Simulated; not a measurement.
# Metal on semiconductor: SiC/AlN/Zr

Wanted: barrier heights, local density of states and T(E) for SiC/AlN/Zr. The semiconductor is SiC zinc blende(111), undoped, with its far face capped by hydrogen, and the metal is Zr hcp(0001), with AlN wurtzite(0001) between them (whole bilayers). After relaxation the nearest pair at the metal is Zr–Al at 3.11 Å, at a slant. The common net has a side of 3.097 Å, which strains the semiconductor by +0.0 %, the layer between by -1.1 % and the metal by -4.1 %, against typed lattice constants near PBE's. The first steps treat the bulk crystals alone.

Program: an electronic-structure code. Level of theory: PBE DFT, plane waves, PAW files, in the first sound run; inputs show where later runs differ. Results are calculated unless marked as measured.

## (1) Starting point

The structure is cubic, space group F-43m (No. 216). The conventional cell has a = 4.380 Å, b = 4.380 Å, c = 4.380 Å, α = 90.00°, β = 90.00°, γ = 90.00°. Si has 4 C at 1.90 Å nearest. Nearest to C lie 4 Si at 1.90 Å. Farther neighbours are not listed.

## (2) Layer spacing of the electrode, 6 atoms, electrode SiC zinc blende(111)

The electrode is held to the junction's net and relaxed along the normal; its spacing is used for the ideal lead layers.

input.yaml reads:

```yaml
crystal:
  lattice:
    - [3.097, 0.0, 0.0]
    - [-1.5485, 2.6820806755, 0.0]
    - [0.0, 0.0, 7.5866014998]
  atoms:
    - { symbol: Si, position: [0.0, 0.0, 0.0] }
    - { symbol: C, position: [0.0, 0.0, 0.25] }
    - { symbol: Si, position: [0.3333333333, 0.6666666667, 0.3333333333] }
    - { symbol: C, position: [0.3333333333, 0.6666666667, 0.5833333333] }
    - { symbol: Si, position: [0.6666666667, 0.3333333333, 0.6666666667] }
    - { symbol: C, position: [0.6666666667, 0.3333333333, 0.9166666667] }
kpoints:
  mp_grid: { grid: [12, 12, 4] }
scf:
  occupations: { method: fermi_dirac, width: 0.1 }
  max_iter: 150
hamiltonian:
  xc: pbe
relax:
  f_tol: 0.01
  max_steps: 40
  cell: { fix: [a, b, angles] }
```

Started as:

```sh
$ dft run input.yaml --threads 4 --pin off --max-ram 16384MiB --backend cpu --events-out ev --progress --plain --runs-dir out
```

Numbers of over 12 decimals in the logs are rounded to 6 here.

Log:

```text
Engine: dft, aarch64-unknown-linux-gnu
Pseudopotentials: kind: paw
Pseudopotential: Si, paw, valence charge 4, recommended cutoff 420 eV (normal), Si.paw
Pseudopotential: C, paw, valence charge 4, recommended cutoff 420 eV (normal), C.paw
Functional definition: PBE
  parameter kappa = 0.804
  parameter beta = 0.066725
  exchange = pbe_x(kappa = kappa, mu = beta*pi^2/3)
  correlation = pbe_c(beta = beta)
Crystal: 6 atoms, lattice volume = 63.017 Å³
Basis set: ecut = 420 eV, 1225 PW (Γ), exchange–correlation on 48×48×108 points (8 copies of the dense FFT grid, shifted against one another)
Bands: 18, of which v1, the nominal top of the filled ones, is band 12 counted from 1 (11 counted from 0)
Symmetry: 18 space group operations
Space group: R3m (ITA 160), of the structure as read, at distance tolerance 4.0e-5 Å
k-points: 69 of 576 (time reversal used)
Non-local potential: Si, projectors of the file, l = 0: 2, l = 1: 2, l = 2: 2
Non-local potential: C, projectors of the file, l = 0: 2, l = 1: 2, l = 2: 1
PAW form: soft (Blöchl's): semilocal exchange-correlation on the pseudo side does not see the compensation charge
PAW one-centre angular grid: Si, 110 points (default); XC on 64 Gauss nodes
PAW one-centre angular grid: C, 110 points (default); XC on 64 Gauss nodes
Initial density: superposition of atomic densities (neutral atoms: chi_scale 0, normalization atom), corrected by the library's trained network
Initial wavefunctions: pseudopotential atomic-orbital guess
Functional: x = pbe(κ = 0.804, μ = 0.219515), c = pbe(β = 0.066725)
SCF iter   1: F=—  HF=-2661.480583 eV  |F-HF|=—  |Δ(HF+E_count)|=         —  Δρ=2.38e-3  dr2=3.80e-3  ethr=1.77e-3  ⟨swp⟩=5.7  Hψ=7146  notcnv=0
preconditioner: auto → none  [insulator: Δε(μ)=1.348 eV  Ē_g=11.854 eV  σ=0.100 eV  W_gap=1.00  n_scr=4 (ndim 8)  ℏωp=22.9 eV  f_vac=0.000  D(μ)=0.00/eV (n_scr^D=0)  ε∞_Penn≈4.7]
SCF iter   2: F=—  HF=-2661.480514 eV  |F-HF|=—  |Δ(HF+E_count)|=   6.86e-5  Δρ=5.54e-4  dr2=5.85e-5  ethr=1.58e-5  ⟨swp⟩=2.3  Hψ=2590  notcnv=0
SCF iter   3: F=—  HF=-2661.480679 eV  |F-HF|=—  |Δ(HF+E_count)|=   1.65e-4  Δρ=2.58e-4  dr2=1.20e-5  ethr=2.44e-7  ⟨swp⟩=2.8  Hψ=1980  notcnv=0
iter 4 did not close the SCF: its close was put off for the readings that it lacked (scf_convergence_deferred on its scf_iter line)
SCF iter   4: F=-2661.480725 eV  HF=-2661.480725 eV  |F-HF|=1.88e-7  |Δ(HF+E_count)|=   4.61e-5  Δρ=1.36e-5  dr2=5.17e-8  ethr=5.01e-8  ⟨swp⟩=2.0  Hψ=1946  notcnv=0
iter 5 did not close the SCF: its close was put off for the readings that it lacked (scf_convergence_deferred on its scf_iter line)
SCF iter   5: F=-2661.480725 eV  HF=-2661.480725 eV  |F-HF|=7.41e-10  |Δ(HF+E_count)|=   2.12e-7  Δρ=1.49e-6  dr2=9.24e-10  ethr=2.16e-10  ⟨swp⟩=2.0  Hψ=1968  notcnv=0
SCF iter   6: F=-2661.480725 eV  HF=-2661.480725 eV  |F-HF|=3.09e-11  |Δ(HF+E_count)|=  8.72e-10  Δρ=2.40e-7  dr2=2.16e-11  ethr=3.85e-12  ⟨swp⟩=1.4  Hψ=3467  notcnv=0
SCF 1 converged in 6 iterations: F = -2661.480725 eV  dr2 = 2.16e-11
  greatest PAW one-centre occupation: 0.643 electrons in one spin orbital (limit 2), on the C atom at site 5 (counted from 0), in its partial waves of l = 0
relax step   1: F+E_penalty+E_count = -2661.48072521 eV  Δ(F+E_penalty+E_count) = +0.000e0 eV  max|allowed force component| = 6.019e-4 eV/Å  Δτ_max = 0.0000 Å  P = -0.028 GPa  Ω = 63.017 Å³  fix = [a, b, alpha, beta, gamma]  reactions: a -0.015, b -0.015 GPa  (6 SCF iters, dr2 threshold 1.00e-7 eV, accepted)
Crystal: 6 atoms, lattice volume = 63.013 Å³
Initial density: handed on by an earlier stage of this run
Initial wavefunctions: those handed on with the density
iter 1 solved again at ethr=1.37e-9 eV; its pass at ethr=3.10e-3 eV (dr2=3.29e-7 eV) is discarded
SCF iter   1: F=—  HF=-2661.480711 eV  |F-HF|=—  |Δ(HF+E_count)|=         —  Δρ=2.20e-5  dr2=3.34e-7  ethr=1.37e-9  ⟨swp⟩=2.7  Hψ=6870  notcnv=0
preconditioner: auto → none  [insulator: Δε(μ)=1.373 eV  Ē_g=11.864 eV  σ=0.100 eV  W_gap=1.00  n_scr=4 (ndim 8)  ℏωp=22.9 eV  f_vac=0.000  D(μ)=0.00/eV (n_scr^D=0)  ε∞_Penn≈4.7]
SCF iter   2: F=—  HF=-2661.480735 eV  |F-HF|=—  |Δ(HF+E_count)|=   2.39e-5  Δρ=5.92e-6  dr2=1.72e-8  ethr=1.37e-9  ⟨swp⟩=2.0  Hψ=2070  notcnv=0
iter 3 did not close the SCF: its close was put off for the readings that it lacked (scf_convergence_deferred on its scf_iter line)
SCF iter   3: F=-2661.480735 eV  HF=-2661.480735 eV  |F-HF|=8.64e-11  |Δ(HF+E_count)|=   4.45e-9  Δρ=1.91e-6  dr2=1.30e-9  ethr=7.19e-11  ⟨swp⟩=2.1  Hψ=2054  notcnv=0
iter 4 did not close the SCF: its close was put off for the readings that it lacked (scf_convergence_deferred on its scf_iter line)
SCF iter   4: F=-2661.480735 eV  HF=-2661.480735 eV  |F-HF|=1.64e-11  |Δ(HF+E_count)|=  2.50e-11  Δρ=3.09e-7  dr2=2.37e-11  ethr=5.40e-12  ⟨swp⟩=2.0  Hψ=2072  notcnv=0
iter 5 did not close the SCF: its close was put off for the readings that it lacked (scf_convergence_deferred on its scf_iter line)
SCF iter   5: F=-2661.480735 eV  HF=-2661.480735 eV  |F-HF|=9.09e-13  |Δ(HF+E_count)|=  1.86e-11  Δρ=2.91e-8  dr2=3.26e-13  ethr=1.00e-12  ⟨swp⟩=1.0  Hψ=1242  notcnv=0
iter 6 did not close the SCF: its close was put off for the readings that it lacked (scf_convergence_deferred on its scf_iter line)
SCF iter   6: F=-2661.480735 eV  HF=-2661.480735 eV  |F-HF|=4.55e-13  |Δ(HF+E_count)|=  4.55e-13  Δρ=5.73e-9  dr2=1.10e-14  ethr=1.00e-12  ⟨swp⟩=1.0  Hψ=1242  notcnv=0
SCF iter   7: F=-2661.480735 eV  HF=-2661.480735 eV  |F-HF|=0.00e0  |Δ(HF+E_count)|=  1.36e-12  Δρ=1.24e-9  dr2=7.56e-16  ethr=1.00e-12  ⟨swp⟩=1.0  Hψ=2760  notcnv=0
SCF 2 converged in 7 iterations: F = -2661.480735 eV  dr2 = 7.56e-16
relax step   2: F+E_penalty+E_count = -2661.48073472 eV  Δ(F+E_penalty+E_count) = -9.504e-6 eV  max|allowed force component| = 1.022e-3 eV/Å  Δτ_max = 0.0000 Å  P = -0.011 GPa  Ω = 63.013 Å³  energy of the carried Pulay correction = +8.637e-6 eV  fix = [a, b, alpha, beta, gamma]  reactions: a -0.010, b -0.010 GPa  (7 SCF iters, dr2 threshold 7.10e-9 eV, accepted)
Initial wavefunctions: pseudopotential atomic-orbital guess (no wavefunctions were taken with the density)
iter 1 solved again at ethr=7.88e-8 eV; its pass at ethr=3.10e-3 eV (dr2=1.89e-5 eV) is discarded
SCF iter   1: F=—  HF=-2661.480711 eV  |F-HF|=—  |Δ(HF+E_count)|=         —  Δρ=4.10e-6  dr2=4.73e-9  ethr=7.88e-8  ⟨swp⟩=3.0  Hψ=10492  notcnv=0
eigensolver tolerance schedule: the retry pair's looser diagonalisation over-reported the residual by 3996.91 of it (diagonalisation noise at 0.11 of the residual, at the tolerance the schedule requests for it); recorded, not acted on — ethr = c·dr2/N_el stays at c = 1.0e-1
SCF iter   2: F=—  HF=-2661.480735 eV  |F-HF|=—  |Δ(HF+E_count)|=   2.40e-5  Δρ=2.24e-6  dr2=1.79e-9  ethr=1.97e-11  ⟨swp⟩=3.0  Hψ=2815  notcnv=0
SCF iter   3: F=—  HF=-2661.480735 eV  |F-HF|=—  |Δ(HF+E_count)|=  2.13e-10  Δρ=1.44e-6  dr2=6.54e-10  ethr=7.44e-12  ⟨swp⟩=1.0  Hψ=1242  notcnv=0
SCF iter   4: F=—  HF=-2661.480735 eV  |F-HF|=—  |Δ(HF+E_count)|=  4.27e-11  Δρ=9.20e-7  dr2=2.44e-10  ethr=2.73e-12  ⟨swp⟩=1.0  Hψ=1242  notcnv=0
SCF iter   5: F=—  HF=-2661.480735 eV  |F-HF|=—  |Δ(HF+E_count)|=  1.82e-12  Δρ=7.00e-7  dr2=1.37e-10  ethr=1.02e-12  ⟨swp⟩=1.0  Hψ=1242  notcnv=0
SCF iter   6: F=—  HF=-2661.480735 eV  |F-HF|=—  |Δ(HF+E_count)|=  9.09e-13  Δρ=5.39e-7  dr2=8.16e-11  ethr=1.00e-12  ⟨swp⟩=1.0  Hψ=1242  notcnv=0
iter 7 did not close the SCF: its close was put off for the readings that it lacked (scf_convergence_deferred on its scf_iter line)
SCF iter   7: F=-2661.480735 eV  HF=-2661.480735 eV  |F-HF|=1.82e-12  |Δ(HF+E_count)|=  9.09e-13  Δρ=2.86e-7  dr2=2.31e-11  ethr=1.00e-12  ⟨swp⟩=1.0  Hψ=1242  notcnv=0
iter 8 did not close the SCF: its close was put off for the readings that it lacked (scf_convergence_deferred on its scf_iter line)
SCF iter   8: F=-2661.480735 eV  HF=-2661.480735 eV  |F-HF|=4.55e-13  |Δ(HF+E_count)|=  9.09e-13  Δρ=1.04e-7  dr2=3.04e-12  ethr=1.00e-12  ⟨swp⟩=1.0  Hψ=1242  notcnv=0
iter 9 did not close the SCF: its close was put off for the readings that it lacked (scf_convergence_deferred on its scf_iter line)
SCF iter   9: F=-2661.480735 eV  HF=-2661.480735 eV  |F-HF|=4.55e-13  |Δ(HF+E_count)|=  9.09e-13  Δρ=3.64e-8  dr2=3.63e-13  ethr=1.00e-12  ⟨swp⟩=1.0  Hψ=1242  notcnv=0
iter 10 did not close the SCF: its close was put off for the readings that it lacked (scf_convergence_deferred on its scf_iter line)
SCF iter  10: F=-2661.480735 eV  HF=-2661.480735 eV  |F-HF|=1.36e-12  |Δ(HF+E_count)|=  4.55e-13  Δρ=3.81e-10  dr2=8.67e-17  ethr=1.00e-12  ⟨swp⟩=1.0  Hψ=1242  notcnv=0
SCF iter  11: F=-2661.480735 eV  HF=-2661.480735 eV  |F-HF|=9.09e-13  |Δ(HF+E_count)|=  9.09e-13  Δρ=4.02e-10  dr2=8.26e-17  ethr=1.00e-12  ⟨swp⟩=1.0  Hψ=2766  notcnv=0
SCF 3 converged in 11 iterations: F = -2661.480735 eV  dr2 = 8.26e-17
relax step   3: F+E_penalty+E_count = -2661.48073472 eV  Δ(F+E_penalty+E_count) = +2.274e-12 eV  max|allowed force component| = 1.022e-3 eV/Å  Δτ_max = 0.0000 Å  P = -0.012 GPa  Ω = 63.013 Å³  fix = [a, b, alpha, beta, gamma]  reactions: a -0.011, b -0.011 GPa  stress off target by 1.37e-2 GPa on what of the cell is left free  SCF on the basis re-selected at this cell (its energy is not comparable with the rows above)  (11 SCF iters)
basis re-selected at this cell: Δ(F+E_penalty+E_count) = +2.274e-12 eV, ΔP = -0.000 GPa vs the last step (what re-selecting the basis moved, of the pressure what is left beyond the Pulay correction that the steps carried, after the strain that the cell walked since its last selection, with what the two solves' SCF thresholds leave and, on support functions, any second-order correction that the steps lacked; it is no  [...]
SCF converged after 11 iterations
Free energy (F): -2661.480735 eV
Harris-Foulkes:  -2661.480735 eV  (|F-HF|=9.09e-13)
Internal energy: -2661.480680 eV  (E = F + TS)
E sigma→0 (E₀):  -2661.480708 eV
Entropy (-TS):   -0.000054 eV (-0.009 meV/atom)
Fermi energy:    10.071551 eV
--- Per-component energies (eV) ---
  E_band       = 82.509951
  E_kinetic    = 404.742827
  E_local      = -315.956988  (includes V_loc(G=0)·N_el)
  E_nonlocal   = 154.990211
  E_hartree    = 96.611039
  E_xc         = -315.708293
  E_vxc        = -327.066085  (∫ρ·V_xc dr)
  E_paw        = -1836.062422  (= ΣΔE_a)
  E_vpaw       = -27.422126  (= ΣTr[D̂ρ^β])
  E_aug_tail   = 0.000034  (compensation charges beyond the density's cutoff)
  E_ewald      = -850.097088
  E_smearing   = -0.000054  (= −TS)
  E_closure    = 0.000000  (closes the sum)
  Σ components = -2661.480735   (vs F -2661.480735, Δ=0.00e0)
--- Forces (eV/Å), atoms counted from 1 ---
  atom   1  Si    -0.00000000     0.00000000     0.00102225
  atom   2  C      0.00000000    -0.00000000    -0.00102214
  atom   3  Si    -0.00000000     0.00000000     0.00102225
  atom   4  C      0.00000000    -0.00000000    -0.00102214
  atom   5  Si    -0.00000000     0.00000000     0.00102225
  atom   6  C      0.00000000    -0.00000000    -0.00102214
  max |Σ_I F_I| component: 3.54e-7 eV/Å
--- Stress (GPa, compression-positive) ---
       -0.010601       0.000000      -0.000000
        0.000000      -0.010601      -0.000000
       -0.000000      -0.000000      -0.013740
  P = ⅓ Tr σ = -0.0116 GPa (-0.116 kbar)
--- Relaxed structure (2 steps of the walk, 2 accepted, 1 SCFs on fresh bases) ---
  F+E_penalty+E_count = -2661.48073472 eV   max|allowed force component| = 1.022e-3 eV/Å   (the final SCF, on the basis selected at the relaxed cell)
  cell:  # Å, volume = 63.0125 Å³
    - [3.097000, 0, 0]
    - [-1.548500, 2.682081, 0]
    - [0, 0, 7.586017]
  atoms:
    - { symbol: Si, position: [0, 0, -3.873759538431512e-6] }
    - { symbol: C, position: [0, 0, 0.250004] }
    - { symbol: Si, position: [0.333333, 0.666667, 0.333329] }
    - { symbol: C, position: [0.333333, 0.666667, 0.583337] }
    - { symbol: Si, position: [0.666667, 0.333333, 0.666663] }
    - { symbol: C, position: [0.666667, 0.333333, 0.916671] }
```

Elapsed: 6.4 s, on 4 threads of Arm Neoverse V1, shared host; peak memory 0.43 GiB; 24 s of CPU time.

Little changed from the start: no atom moved by 0.005 Å and no cell edge by 0.1 %.

Numbers from this step:

```
free energy  : -2661.4807 eV
Fermi energy : 10.07 eV
pressure     : -0.01165 GPa
```

## (3) Layer spacing of the electrode, 2 atoms, electrode Zr hcp(0001)

System of this step: Zr. The structure is hexagonal, space group P6_3/mmc (No. 194). Conventional cell: a = 3.097 Å, b = 3.097 Å, c = 5.319 Å, α = 90.00°, β = 90.00°, γ = 120.00°. Nearest to Zr lie 12 Zr at 3.10 to 3.20 Å.

The electrode is held to the junction's net and relaxed along the normal; its spacing is used for the ideal lead layers.

input.yaml, the sections that differ from step 2:

```yaml
crystal:
  lattice:
    - [3.097, 0.0, 0.0]
    - [-1.5485, 2.6820806755, 0.0]
    - [0.0, 0.0, 5.3190176471]
  atoms:
    - { symbol: Zr, position: [0.0, 0.0, 0.0] }
    - { symbol: Zr, position: [0.3333333333, 0.6666666667, 0.5] }
kpoints:
  mp_grid: { grid: [12, 12, 6] }
# scf, hamiltonian, relax: as in step 2
```

Log:

```text
[...]
Crystal: 2 atoms, lattice volume = 44.182 Å³
Basis set: ecut = 420 eV, 881 PW (Γ), exchange–correlation on 48×48×72 points (8 copies of the dense FFT grid, shifted against one another)
Bands: 16, of which v1, the nominal top of the filled ones, is band 12 counted from 1 (11 counted from 0)
Symmetry: 24 space group operations
[...]
k-points: 76 of 864
[...]
SCF iter   1: F=—  HF=-8367.625703 eV  |F-HF|=—  |Δ(HF+E_count)|=         —  Δρ=2.59e-3  dr2=1.09e-3  ethr=1.77e-3  ⟨swp⟩=4.8  Hψ=5168  notcnv=0
[...]
SCF iter   6: F=-8367.625460 eV  HF=-8367.625460 eV  |F-HF|=1.67e-9  |Δ(HF+E_count)|=   1.64e-9  Δρ=3.84e-6  dr2=3.69e-9  ethr=2.45e-10  ⟨swp⟩=2.0  Hψ=4065  notcnv=0
SCF 1 converged in 6 iterations: F = -8367.625460 eV  dr2 = 3.69e-9
[...]
relax step   1: F+E_penalty+E_count = -8367.62546027 eV  Δ(F+E_penalty+E_count) = +0.000e0 eV  max|allowed force component| = 7.401e-17 eV/Å  Δτ_max = 0.0000 Å  P = +5.428 GPa  Ω = 44.182 Å³  fix = [a, b, alpha, beta, gamma]  reactions: a +7.084, b +7.084 GPa  (6 SCF iters, dr2 threshold 1.00e-7 eV, accepted)
Crystal: 2 atoms, lattice volume = 45.075 Å³
Basis set: ecut = 420 eV, 895 PW (Γ), exchange–correlation on 48×48×72 points (8 copies of the dense FFT grid, shifted against one another)
[...]
SCF iter   5: F=-8367.628875 eV  HF=-8367.628875 eV  |F-HF|=9.42e-10  |Δ(HF+E_count)|=   2.92e-8  Δρ=2.54e-6  dr2=1.62e-9  ethr=2.51e-10  ⟨swp⟩=2.0  Hψ=3706  notcnv=0
SCF 2 converged in 5 iterations: F = -8367.628875 eV  dr2 = 1.62e-9
relax step   2: F+E_penalty+E_count = -8367.62887530 eV  Δ(F+E_penalty+E_count) = -3.415e-3 eV  max|allowed force component| = 7.170e-17 eV/Å  Δτ_max = 0.0000 Å  P = +3.225 GPa  Ω = 45.075 Å³  energy of the carried Pulay correction = -1.094e-4 eV  fix = [a, b, alpha, beta, gamma]  reactions: a +5.225, b +5.225 GPa  (5 SCF iters, dr2 threshold 2.00e-7 eV, accepted)
Crystal: 2 atoms, lattice volume = 44.836 Å³
[...]
SCF iter   4: F=-8367.629519 eV  HF=-8367.629519 eV  |F-HF|=3.60e-9  |Δ(HF+E_count)|=   3.89e-8  Δρ=5.79e-6  dr2=6.10e-9  ethr=8.33e-10  ⟨swp⟩=3.7  Hψ=3626  notcnv=0
SCF 3 converged in 4 iterations: F = -8367.629519 eV  dr2 = 6.10e-9
relax step   3: F+E_penalty+E_count = -8367.62951922 eV  Δ(F+E_penalty+E_count) = -6.439e-4 eV  max|allowed force component| = 5.089e-17 eV/Å  Δτ_max = 0.0000 Å  P = +3.792 GPa  Ω = 44.836 Å³  energy of the carried Pulay correction = -8.034e-5 eV  fix = [a, b, alpha, beta, gamma]  reactions: a +5.711, b +5.711 GPa  (4 SCF iters, dr2 threshold 2.00e-7 eV, accepted)
Basis set: ecut = 420 eV, 895 PW (Γ), exchange–correlation on 48×48×80 points (8 copies of the dense FFT grid, shifted against one another)
[...]
SCF iter   4: F=-8367.629605 eV  HF=-8367.629605 eV  |F-HF|=7.28e-12  |Δ(HF+E_count)|=  3.27e-11  Δρ=2.15e-7  dr2=1.05e-11  ethr=1.00e-12  ⟨swp⟩=5.0  Hψ=5390  notcnv=0
SCF 4 converged in 4 iterations: F = -8367.629605 eV  dr2 = 1.05e-11
relax step   4: F+E_penalty+E_count = -8367.62960457 eV  Δ(F+E_penalty+E_count) = -8.536e-5 eV  max|allowed force component| = 5.089e-17 eV/Å  Δτ_max = 0.0000 Å  P = +3.793 GPa  Ω = 44.836 Å³  fix = [a, b, alpha, beta, gamma]  reactions: a +5.711, b +5.711 GPa  stress off target by 4.44e-2 GPa on what of the cell is left free  SCF on the basis re-selected at this cell (its energy is not comparable with the rows above)  (4 SCF iters)
basis re-selected at this cell: Δ(F+E_penalty+E_count) = -8.536e-5 eV, ΔP = +0.001 GPa vs the last step (what re-selecting the basis moved, of the pressure what is left beyond the Pulay correction that the steps carried, after the strain that the cell walked since its last selection, with what the two solves' SCF thresholds leave and, on support functions, any second-order correction that the steps lacked; it is no measure of the basis error at this ecutwfc). The dense FFT grid was sized anew with the basis: this SCF ran on 24×24×40 points, the steps before it on 24×24×36, so part of this shift can come from that change (see relax.cell in the input reference). [rest of the remark cut]
SCF converged after 4 iterations
Free energy (F): -8367.629605 eV
[...]
Internal energy: -8367.549523 eV  (E = F + TS)
E sigma→0 (E₀):  -8367.589564 eV
Entropy (-TS):   -0.080081 eV (-40.041 meV/atom)
Fermi energy:    14.552753 eV
[...]
--- Stress (GPa, compression-positive) ---
        5.711425      -0.000000      -0.000000
       -0.000000       5.711425       0.000000
       -0.000000       0.000000      -0.044413
  P = ⅓ Tr σ = 3.7928 GPa (37.928 kbar)
--- Relaxed structure (3 steps of the walk, 3 accepted, 1 SCFs on fresh bases) ---
[...]
cell:  # Å, volume = 44.8362 Å³
    - [3.097000, 0, 0]
    - [-1.548500, 2.682081, 0]
    - [0, 0, 5.397792]
  atoms:
    - { symbol: Zr, position: [9.25185853962003e-18, -5.08852219630634e-17, 0] }
    - { symbol: Zr, position: [0.333333, 0.666667, 0.500000] }
```

The job ended after 2.9 s (4 threads; peak memory 0.37 GiB).

Step by step:

```
step  energy less that of the first step (eV)  largest force component (eV/Å)  pressure (GPa)  volume (Å³)
   1                                   0.0000                          0.0000            5.43        44.18
   2                                  -0.0034                          0.0000            3.23        45.08
   3                                  -0.0041                          0.0000            3.79        44.84
  4*                                  -0.0041                          0.0000            3.79        44.84
```

Relaxation steps marked * repeat the geometry before them on a plane-wave basis chosen anew for their cell, so energy and pressure can jump there.

The run keeps the 24 symmetry operations that it works with, so distortions that break them were not tested.

```
conventional cell, symmetrised  before  after  change
                         a (Å)   3.097  3.097  -0.0 %
                         b (Å)   3.097  3.097  -0.0 %
                         c (Å)   5.319  5.398  +1.5 %
              volume (Å³/atom)   22.09  22.42  +1.5 %
```

The relaxed structure:

```
Zr
1.0
     3.09700    0.00000    0.00000
    -1.54850    2.68208    0.00000
     0.00000    0.00000    5.39779
Zr
2
Cartesian
  0.0000 0.0000 0.0000
  0.0000 1.7881 2.6989
```

This step gave:

| Quantity | Value |
| --- | --- |
| free energy | -8367.6296 eV |
| Fermi energy | 14.55 eV |
| pressure | 3.793 GPa |

The cell grew by 1.5 % in volume.

(Part 1 of 5 ends here.)

[Logs are printed without paths, hosts, clocks, repeated set-up lines and the standing remarks that a program may print on its own settings, such as how far it seeks lower states.]

[Hosts, paths, dates, database ids (printed as entryN), source tags and the programs' standing remarks are cut or masked in the printed files.]
